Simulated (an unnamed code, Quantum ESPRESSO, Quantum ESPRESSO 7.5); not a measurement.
**Band edges of 2H-CrTe2, 1 layer under strain**

Wanted: deformation of the bands of 2H-CrTe2, 1 layer, driven from Python.

Method: plane-wave DFT, PBE, GBRV ultrasoft pseudopotentials (geometry by the unnamed code with PAW datasets; geometry under PBE), in Quantum ESPRESSO 7.5.

### 1. The structure

The cell holds 3 atoms: 2 Te and 1 Cr. Cell: a = 3.690 Å, b = 3.690 Å, c = 18.155 Å, α = 90.0°, β = 90.0°, γ = 120.0°. It derives from CrTe2. Vacuum lies along c.

Structure file:

```cif
data_structure
_symmetry_space_group_name_H-M 'P 1'
_symmetry_Int_Tables_number 1
_cell_length_a 3.6900
_cell_length_b 3.6900
_cell_length_c 18.1554
_cell_angle_alpha 90.000
_cell_angle_beta 90.000
_cell_angle_gamma 120.000
_cell_volume 214.09
loop_
_atom_site_label
_atom_site_type_symbol
_atom_site_fract_x
_atom_site_fract_y
_atom_site_fract_z
_atom_site_occupancy
Te1 Te 0.33333 0.66667 0.41310 1
Cr2 Cr 0.00000 0.00000 0.50000 1
Te3 Te 0.33333 0.66667 0.58690 1
```

This sheet is a model structure: its symmetry is held, and its stability is not tested here.

### 2. Geometry from the unnamed code

The geometry comes first, from a plane-wave PAW code, so that the later runs on this slab share one structure.

input.yaml

```yaml
crystal:
  lattice:
    - [3.69, 0.0, 0.0]
    - [-1.845, 3.19563374, 0.0]
    - [0.0, 0.0, 18.1553769981]
  atoms:
    - { symbol: Te, position: [0.3333333333, 0.6666666667, 0.413100758] }
    - { symbol: Cr, position: [0.0, 0.0, 0.5] }
    - { symbol: Te, position: [0.3333333333, 0.6666666667, 0.586899242] }
kpoints:
  mp_grid: { grid: [12, 12, 1] }
hamiltonian:
  xc: pbe
scf:
  occupations: { method: fermi_dirac, width: 0.05 }
  convergence: { dr2_threshold: 1.0e-08 }
efield:
  axis: 3
  dipole_correction: true
  ramp_position: 0.97
  ramp_width: 0.04
relax:
  f_tol: 0.01
  cell: { fix: [c, alpha, beta] }
output:
  write_potential: true
  write_density: true
  volumetric_format: npy
```

Run with:

```sh
$ dft run input.yaml --threads 4 --pin off --max-ram 8192MiB --backend cpu --events-out ev --progress --plain --runs-dir out
```

Numbers of over 12 decimals in the logs are rounded to 6 here.

Log:

```text
Warning: relax.cell: scf.convergence.dr2_threshold = 1e-8 eV is looser than the 3e-10 eV advised for a relaxation that steers and ends on the stress (1e-10 eV for each atom of the cell: 3). What an SCF threshold leaves in a stress goes as its square root, and in the free energy as the threshold itself, and one threshold admits the most on a small cell: [figures from the program's tests cut] Set scf.convergence.dr2_threshold to 3e-10 eV or tighter. The threshold is an SCF's pass mark: one that does not reach it within its budget of iterations ends unconverged, or closes short of it on a stop that the run arms, and scf.convergence.dr2_threshold's page says what that costs each kind of run
Engine: dft, aarch64-unknown-linux-gnu
Pseudopotentials: kind: paw
Pseudopotential: Te, paw, valence charge 16, recommended cutoff 420 eV (normal), Te.paw
Pseudopotential: Cr, paw, valence charge 14, recommended cutoff 420 eV (normal), Cr.paw
Functional definition: PBE
  parameter kappa = 0.804
  parameter beta = 0.066725
  exchange = pbe_x(kappa = kappa, mu = beta*pi^2/3)
  correlation = pbe_c(beta = beta)
Crystal: 3 atoms, lattice volume = 214.086 Å³
Basis set: ecut = 420 eV, 4213 PW (Γ), exchange–correlation on 50×50×250 points (8 copies of the dense FFT grid, shifted against one another)
Bands: 28, of which v1, the nominal top of the filled ones, is band 23 counted from 1 (22 counted from 0)
Symmetry: 6 space group operations
k-points: 19 of 144 (time reversal used)
Non-local potential: Te, projectors of the file, l = 0: 2, l = 1: 2, l = 2: 2, l = 3: 2
Non-local potential: Cr, projectors of the file, l = 0: 3, l = 1: 2, l = 2: 3, l = 3: 1
PAW form: soft (Blöchl's): semilocal exchange-correlation on the pseudo side does not see the compensation charge
PAW one-centre angular grid: Te, 590 points (default); XC on 64 Gauss nodes
PAW one-centre angular grid: Cr, 590 points (default); XC on 64 Gauss nodes
Initial density: superposition of atomic densities (neutral atoms: chi_scale 0, normalization atom), corrected by the library's trained network
Initial wavefunctions: pseudopotential atomic-orbital guess
Functional: x = pbe(κ = 0.804, μ = 0.219515), c = pbe(β = 0.066725)
SCF iter   1: F=—  HF=-17337.622694 eV  |F-HF|=—  |Δ(HF+E_count)|=         —  Δρ=3.58e-3  dr2=5.15e-2  ethr=1.77e-3  p=0.000 e·Å  D=2.71e-4 V/Å  ΔV_dip=-0.00 eV  dr2_dipole=3.31e-7  V_vac-E_F(+/−)=4.77/4.77 eV  ⟨swp⟩=9.4  Hψ=2689  notcnv=0
efield: sawtooth ramp at fractional position 0.9700 (set: `efield.ramp_position`, or a place that a band, a saddle search or an elastic batch's reference lends), width 0.0400; the density the first Hamiltonian is built on has a dipole p = 0.000 e·Å; the dipole correction subtracts the counter field D = 2.71e-4 V/Å, which shifts the + side's vacuum level by -0.00 eV against the − side's; the planar-averaged density in the ramp window peaks in size at 1.9e-5 e/Å³
preconditioner: auto → LDOS  [metal: Δε(μ)=0.063 eV  Ē_g=6.348 eV  σ=0.050 eV  W_gap=0.31  n_scr=42 (ndim 8)  ℏωp=10.8 eV  f_vac=0.622  D(μ)=0.83/eV (n_scr^D=4)  β→1.0]
SCF iter   2: F=—  HF=-17337.692418 eV  |F-HF|=—  |Δ(HF+E_count)|=   6.97e-2  Δρ=1.60e-2  dr2=1.00e0  ethr=1.12e-4  p=-0.000 e·Å  D=-2.46e-4 V/Å  ΔV_dip=0.00 eV  dr2_dipole=4.29e-6  V_vac-E_F(+/−)=5.30/5.29 eV  ⟨swp⟩=3.3  Hψ=1271  notcnv=0  defer=3
SCF iter   3: F=—  HF=-17337.625012 eV  |F-HF|=—  |Δ(HF+E_count)|=   6.74e-2  Δρ=2.42e-3  dr2=1.42e-2  ethr=1.12e-4  p=0.000 e·Å  D=4.67e-5 V/Å  ΔV_dip=-0.00 eV  dr2_dipole=1.24e-7  V_vac-E_F(+/−)=4.88/4.88 eV  ⟨swp⟩=3.7  Hψ=1198  notcnv=0  defer=3
SCF iter   4: F=—  HF=-17337.623619 eV  |F-HF|=—  |Δ(HF+E_count)|=   1.39e-3  Δρ=5.00e-4  dr2=8.53e-4  ethr=3.08e-5  p=-0.000 e·Å  D=-6.40e-6 V/Å  ΔV_dip=0.00 eV  dr2_dipole=9.57e-9  V_vac-E_F(+/−)=4.86/4.86 eV  ⟨swp⟩=2.0  Hψ=838  notcnv=0  defer=3
SCF iter   5: F=—  HF=-17337.623383 eV  |F-HF|=—  |Δ(HF+E_count)|=   2.36e-4  Δρ=9.53e-5  dr2=2.74e-5  ethr=1.86e-6  p=0.000 e·Å  D=3.48e-6 V/Å  ΔV_dip=-0.00 eV  dr2_dipole=2.69e-9  V_vac-E_F(+/−)=4.87/4.87 eV  ⟨swp⟩=2.5  Hψ=891  notcnv=0  defer=3
SCF iter   6: F=—  HF=-17337.623379 eV  |F-HF|=—  |Δ(HF+E_count)|=   3.86e-6  Δρ=2.22e-5  dr2=2.01e-6  ethr=5.96e-8  p=-0.000 e·Å  D=-1.25e-5 V/Å  ΔV_dip=0.00 eV  dr2_dipole=9.10e-9  V_vac-E_F(+/−)=4.87/4.87 eV  ⟨swp⟩=1.9  Hψ=643  notcnv=0  defer=3
SCF iter   7: F=—  HF=-17337.623352 eV  |F-HF|=—  |Δ(HF+E_count)|=   2.66e-5  Δρ=6.21e-6  dr2=1.21e-7  ethr=4.38e-9  p=0.000 e·Å  D=1.02e-5 V/Å  ΔV_dip=-0.00 eV  dr2_dipole=1.82e-8  V_vac-E_F(+/−)=4.87/4.87 eV  ⟨swp⟩=2.0  Hψ=688  notcnv=0  defer=3
SCF iter   8: F=—  HF=-17337.623353 eV  |F-HF|=—  |Δ(HF+E_count)|=   2.06e-7  Δρ=3.65e-6  dr2=2.60e-7  ethr=2.62e-10  p=-0.000 e·Å  D=-3.25e-5 V/Å  ΔV_dip=0.00 eV  dr2_dipole=8.88e-8  V_vac-E_F(+/−)=4.87/4.87 eV  ⟨swp⟩=2.2  Hψ=665  notcnv=0  defer=3
SCF iter   9: F=-17337.623353 eV  HF=-17337.623353 eV  |F-HF|=1.36e-8  |Δ(HF+E_count)|=   4.76e-9  Δρ=8.25e-7  dr2=1.49e-9  ethr=2.17e-11  p=-0.000 e·Å  D=-1.87e-6 V/Å  ΔV_dip=0.00 eV  dr2_dipole=1.30e-10  V_vac-E_F(+/−)=4.87/4.87 eV  ⟨swp⟩=8.2  Hψ=3440  notcnv=0
SCF 1 converged in 9 iterations: F = -17337.623353 eV  dr2 = 1.49e-9
  greatest PAW one-centre occupation: 1.000 electrons in one spin orbital (limit 2), on the Cr atom at site 1 (counted from 0), in its partial waves of l = 0
relax step   1: F+E_penalty+E_count = -17337.62335257 eV  Δ(F+E_penalty+E_count) = +0.000e0 eV  max|allowed force component| = 9.277e-1 eV/Å  Δτ_max = 0.0000 Å  P = -0.479 GPa  Ω = 214.086 Å³  fix = [c, alpha, beta]  reactions: c +2.190 GPa  (9 SCF iters, accepted)
Crystal: 3 atoms, lattice volume = 201.729 Å³
Basis set: ecut = 420 eV, 3883 PW (Γ), exchange–correlation on 50×50×250 points (8 copies of the dense FFT grid, shifted against one another)
Initial density: handed on by an earlier stage of this run
Initial wavefunctions: those handed on with the density
iter 1 solved again at ethr=9.35e-4 eV; its pass at ethr=3.10e-3 eV (dr2=4.30e-1 eV) is discarded
SCF iter   1: F=—  HF=-17337.785908 eV  |F-HF|=—  |Δ(HF+E_count)|=         —  Δρ=1.30e-2  dr2=4.37e-1  ethr=9.35e-4  p=-0.000 e·Å  D=-1.01e-5 V/Å  ΔV_dip=0.00 eV  dr2_dipole=2.88e-10  V_vac-E_F(+/−)=4.58/4.58 eV  ⟨swp⟩=1.1  Hψ=3163  notcnv=0
[...]
SCF 3 converged in 10 iterations: F = -17337.872532 eV  dr2 = 4.70e-9
relax step   3: F+E_penalty+E_count = -17337.87253203 eV  Δ(F+E_penalty+E_count) = -1.272e-1 eV  max|allowed force component| = 3.015e-1 eV/Å  Δτ_max = 0.0551 Å  P = -0.966 GPa  Ω = 196.370 Å³  energy of the carried Pulay correction = +1.306e-3 eV  fix = [c, alpha, beta]  reactions: c -0.844 GPa  (10 SCF iters, accepted)
[...]
relax step   4: F+E_penalty+E_count = -17337.89458202 eV  Δ(F+E_penalty+E_count) = -2.205e-2 eV  max|allowed force component| = 7.942e-2 eV/Å  Δτ_max = 0.0151 Å  P = +0.180 GPa  Ω = 190.017 Å³  energy of the carried Pulay correction = +1.803e-3 eV  fix = [c, alpha, beta]  reactions: c +0.228 GPa  (10 SCF iters, accepted)
[...]
relax step   5: F+E_penalty+E_count = -17337.89519322 eV  Δ(F+E_penalty+E_count) = -6.112e-4 eV  max|allowed force component| = 5.340e-3 eV/Å  Δτ_max = 0.0052 Å  P = -0.011 GPa  Ω = 190.632 Å³  energy of the carried Pulay correction = +1.754e-3 eV  fix = [c, alpha, beta]  reactions: c -0.015 GPa  (8 SCF iters, accepted)
Basis set: ecut = 420 eV, 3715 PW (Γ), exchange–correlation on 48×48×250 points (8 copies of the dense FFT grid, shifted against one another)
Initial wavefunctions: pseudopotential atomic-orbital guess (no wavefunctions were taken with the density)
iter 1 solved again at ethr=2.01e-6 eV; its pass at ethr=3.10e-3 eV (dr2=9.22e-4 eV) is discarded
SCF iter   1: F=—  HF=-17337.893612 eV  |F-HF|=—  |Δ(HF+E_count)|=         —  Δρ=6.67e-5  dr2=1.15e-6  ethr=2.01e-6  p=0.000 e·Å  D=1.12e-6 V/Å  ΔV_dip=-0.00 eV  dr2_dipole=5.12e-10  V_vac-E_F(+/−)=4.55/4.55 eV  ⟨swp⟩=3.3  Hψ=3972  notcnv=0
efield: sawtooth ramp at fractional position 0.9700 (set: `efield.ramp_position`, or a place that a band, a saddle search or an elastic batch's reference lends), width 0.0400; the density the first Hamiltonian is built on has a dipole p = 0.000 e·Å; the dipole correction subtracts the counter field D = 1.12e-6 V/Å, which shifts the + side's vacuum level by -0.00 eV against the − side's; the planar-averaged density in the ramp window peaks in size at 1.4e-6 e/Å³
eigensolver tolerance schedule: the retry pair's looser diagonalisation over-reported the residual by 797.90 of it (diagonalisation noise at 1.07 of the residual, at the tolerance the schedule requests for it); recorded, not acted on — ethr = c·dr2/N_el stays at c = 1.0e-1
preconditioner: auto → Resta (q_TF=auto, 2.153 Å⁻¹)  ε∞=4.1  [insulator: Δε(μ)=0.529 eV  Ē_g=6.532 eV  σ=0.050 eV  W_gap=0.99  n_scr=30 (ndim 8)  ℏωp=11.4 eV  f_vac=0.604  D(μ)=0.01/eV (n_scr^D=0)  ε∞_Penn≈4.1  vacuum switching on, ρ_ref=3.1e-3 e/Å³]
SCF iter   2: F=—  HF=-17337.893577 eV  |F-HF|=—  |Δ(HF+E_count)|=   3.51e-5  Δρ=5.97e-5  dr2=6.14e-6  ethr=2.51e-9  p=-0.000 e·Å  D=-2.79e-6 V/Å  ΔV_dip=0.00 eV  dr2_dipole=5.56e-10  V_vac-E_F(+/−)=4.55/4.55 eV  ⟨swp⟩=3.0  Hψ=1075  notcnv=0
SCF iter   3: F=—  HF=-17337.893580 eV  |F-HF|=—  |Δ(HF+E_count)|=   2.33e-6  Δρ=9.49e-5  dr2=2.73e-5  ethr=2.51e-9  p=0.000 e·Å  D=7.81e-7 V/Å  ΔV_dip=-0.00 eV  dr2_dipole=2.27e-10  V_vac-E_F(+/−)=4.55/4.55 eV  ⟨swp⟩=2.3  Hψ=979  notcnv=0  recentre
SCF iter   4: F=—  HF=-17337.893578 eV  |F-HF|=—  |Δ(HF+E_count)|=   1.71e-6  Δρ=1.05e-5  dr2=8.40e-8  ethr=2.51e-9  p=0.000 e·Å  D=3.88e-7 V/Å  ΔV_dip=-0.00 eV  dr2_dipole=1.16e-10  V_vac-E_F(+/−)=4.55/4.55 eV  ⟨swp⟩=2.0  Hψ=973  notcnv=0
SCF iter   5: F=-17337.893578 eV  HF=-17337.893578 eV  |F-HF|=4.60e-9  |Δ(HF+E_count)|=   4.08e-8  Δρ=1.84e-6  dr2=6.66e-9  ethr=2.17e-11  p=-0.000 e·Å  D=-4.13e-6 V/Å  ΔV_dip=0.00 eV  dr2_dipole=1.42e-9  V_vac-E_F(+/−)=4.55/4.55 eV  ⟨swp⟩=8.5  Hψ=3759  notcnv=0
SCF 6 converged in 5 iterations: F = -17337.893578 eV  dr2 = 6.66e-9
relax step   6: F+E_penalty+E_count = -17337.89357804 eV  Δ(F+E_penalty+E_count) = +1.615e-3 eV  max|allowed force component| = 4.854e-3 eV/Å  Δτ_max = 0.0000 Å  P = -0.011 GPa  Ω = 190.632 Å³  fix = [c, alpha, beta]  reactions: c -0.014 GPa  stress off target by 1.02e-2 GPa on what of the cell is left free  SCF on the basis re-selected at this cell (its energy is not comparable with the rows above)  (5 SCF iters)
basis re-selected at this cell: Δ(F+E_penalty+E_count) = +1.615e-3 eV, ΔP = +0.000 GPa vs the last step (what re-selecting the basis moved, of the pressure what is left beyond the Pulay correction that the steps carried, after the strain that the cell walked since its last selection, with what the two solves' SCF thresholds leave and, on support functions, any second-order correction that the steps lacked; it is no measure of the basis error at this ecutwfc). The dense FFT grid was sized anew with the basis: this SCF ran on 24×24×125 points, the steps before it on 25×25×125, so part of this shift can come from that change (see relax.cell in the input reference). [rest of the remark cut]
SCF converged after 5 iterations
Free energy (F): -17337.893578 eV
Harris-Foulkes:  -17337.893578 eV  (|F-HF|=4.60e-9)
Internal energy: -17337.893345 eV  (E = F + TS)
E sigma→0 (E₀):  -17337.893462 eV
Entropy (-TS):   -0.000233 eV (-0.078 meV/atom)
Fermi energy:    1.602929 eV
Dipole field:    D = 0.000048 V/Å  (p = 0.000050 e·Å, saw-weighted, corrected)
Work function:   Φ+ = 4.5520 eV   Φ− = 4.5528 eV
Levels:          The Fermi level and band energies are counted from a zero that moves with the ramp; work functions are not
--- Per-component energies (eV) ---
  E_band       = -1145.779213
  E_kinetic    = 706.084616
  E_local      = -31640.332480  (includes V_loc(G=0)·N_el)
  E_nonlocal   = -540.200788
  E_hartree    = 15858.535557
  E_xc         = -388.371562
  E_vxc        = -386.607988  (∫ρ·V_xc dr)
  E_paw        = -10521.235527  (= ΣΔE_a)
  E_vpaw       = -1001.793077  (= ΣTr[D̂ρ^β])
  E_aug_tail   = 0.000012  (compensation charges beyond the density's cutoff)
  E_efield     = 0.000000  (sawtooth field / dipole correction)
  E_vefield    = -0.000398  (∫n·V_field dr)
  E_ewald      = 9187.626826
  E_smearing   = -0.000233  (= −TS)
  E_closure    = 0.000000  (closes the sum)
  Σ components = -17337.893578   (vs F -17337.893578, Δ=0.00e0)
--- Forces (eV/Å), atoms counted from 1 ---
  atom   1  Te     0.00000000     0.00000000     0.00485012
  atom   2  Cr     0.00000000    -0.00000000    -0.00002067
  atom   3  Te     0.00000000     0.00000000    -0.00484096
  max |Σ_I F_I| component: 1.15e-5 eV/Å
--- Stress (GPa, compression-positive) ---
       -0.010200       0.000000      -0.000000
        0.000000      -0.010200       0.000000
       -0.000000       0.000000      -0.013892
  P = ⅓ Tr σ = -0.0114 GPa (-0.114 kbar)
--- Band table (eV; the first three rows and the last of 19) ---
  k-point 0: bands = [... 19 lower, 0.1066, 0.6968, 0.6968, 1.0799, 4.4312, 4.4312, 4.4360, 4.4360, ... 1 higher]
  k-point 1: bands = [... 19 lower, 0.1489, 0.6064, 0.6777, 1.0711, 3.8470, 3.9091, 4.2002, 4.4142, ... 1 higher]
  k-point 2: bands = [... 19 lower, 0.2685, 0.3713, 0.4915, 1.0086, 2.9331, 3.1247, 3.6592, 4.3704, ... 1 higher]
  k-point 18: bands = [... 19 lower, -1.9551, -1.5269, 0.0712, 1.3368, 1.8656, 2.6077, 2.7826, 4.3367, ... 1 higher]
--- Relaxed structure (5 steps of the walk, 5 accepted, 1 SCFs on fresh bases) ---
  F+E_penalty+E_count = -17337.89357804 eV   max|allowed force component| = 4.854e-3 eV/Å   (the final SCF, on the basis selected at the relaxed cell)
  cell:  # Å, volume = 190.6317 Å³
    - [3.482007, -7.697292601500751e-18, 0]
    - [-1.741003, 3.015506, 0]
    - [0, 0, 18.1553769981]
  atoms:
    - { symbol: Te, position: [0.333333, 0.666667, 0.405952] }
    - { symbol: Cr, position: [0, -2.878355989888597e-17, 0.500000] }
    - { symbol: Te, position: [0.333333, 0.666667, 0.594048] }
```

Wall time 18 s (4 threads of Arm Neoverse V1, shared host); peak memory 0.53 GiB.

Step by step:

| step | energy less that of the first step (eV) | largest force component (eV/Å) | pressure (GPa) | volume (Å³) |
| --- | --- | --- | --- | --- |
| 1 | 0.0000 | 0.9277 | -0.48 | 214.09 |
| 2 | -0.1220 | 0.9890 | -2.37 | 201.73 |
| 3 | -0.2492 | 0.3015 | -0.97 | 196.37 |
| 4 | -0.2712 | 0.0794 | 0.18 | 190.02 |
| 5 | -0.2718 | 0.0053 | -0.01 | 190.63 |
| 6* | -0.2702 | 0.0049 | -0.01 | 190.63 |

Relaxation steps marked * repeat the geometry before them on a plane-wave basis chosen anew for their cell, so energy and pressure can jump there.

Forces are held to the 6 operations that the run works with; a distortion that breaks them can't arise in this run.

| cell as run | before | after | change |
| --- | --- | --- | --- |
| a (Å) | 3.690 | 3.482 | -5.6 % |
| b (Å) | 3.690 | 3.482 | -5.6 % |

The atoms that moved most (Å, along periodic axes as changes of fractional coordinates times the final cell, across vacuum about the mean position):

| atom | dx | dy | dz | length |
| --- | --- | --- | --- | --- |
| Te3 | 0.000 | 0.000 | 0.130 | 0.130 |
| Te1 | 0.000 | 0.000 | -0.130 | 0.130 |

The relaxed structure:

```cif
data_structure
_symmetry_space_group_name_H-M 'P 1'
_symmetry_Int_Tables_number 1
_cell_length_a 3.4820
_cell_length_b 3.4820
_cell_length_c 18.1554
_cell_angle_alpha 90.000
_cell_angle_beta 90.000
_cell_angle_gamma 120.000
_cell_volume 190.63
loop_
_atom_site_label
_atom_site_type_symbol
_atom_site_fract_x
_atom_site_fract_y
_atom_site_fract_z
_atom_site_occupancy
Te1 Te 0.33333 0.66667 0.40595 1
Cr2 Cr 0.00000 0.00000 0.50000 1
Te3 Te 0.33333 0.66667 0.59405 1
```

Numbers from this step:

```
free energy                                                      : -17337.8936 eV
energy at zero smearing                                          : -17337.8935 eV
Fermi energy                                                     : 1.603 eV
gap by band count                                                : 0.5289 eV
symmetry operations                                              : 6
dipole along the normal                                          : 5.03e-5 e·Å
vacuum level at the upper face over a Fermi level inside the gap : 4.552 eV
vacuum level at the lower face over a Fermi level inside the gap : 4.553 eV
```

[end of part 1 of 2]

[Logs are printed without paths, hosts, clocks, repeated set-up lines and the standing remarks that a program may print on its own settings, such as how far it seeks lower states.]

[Hosts, paths, dates, database ids (printed as entryN), source tags and the programs' standing remarks are cut or masked in the printed files.]

[Maps of the electrostatic potential energy from the unnamed code leave out the sawtooth potential of an applied field or a dipole correction, so their vacuum need not be flat; planar profiles and work functions include it.]
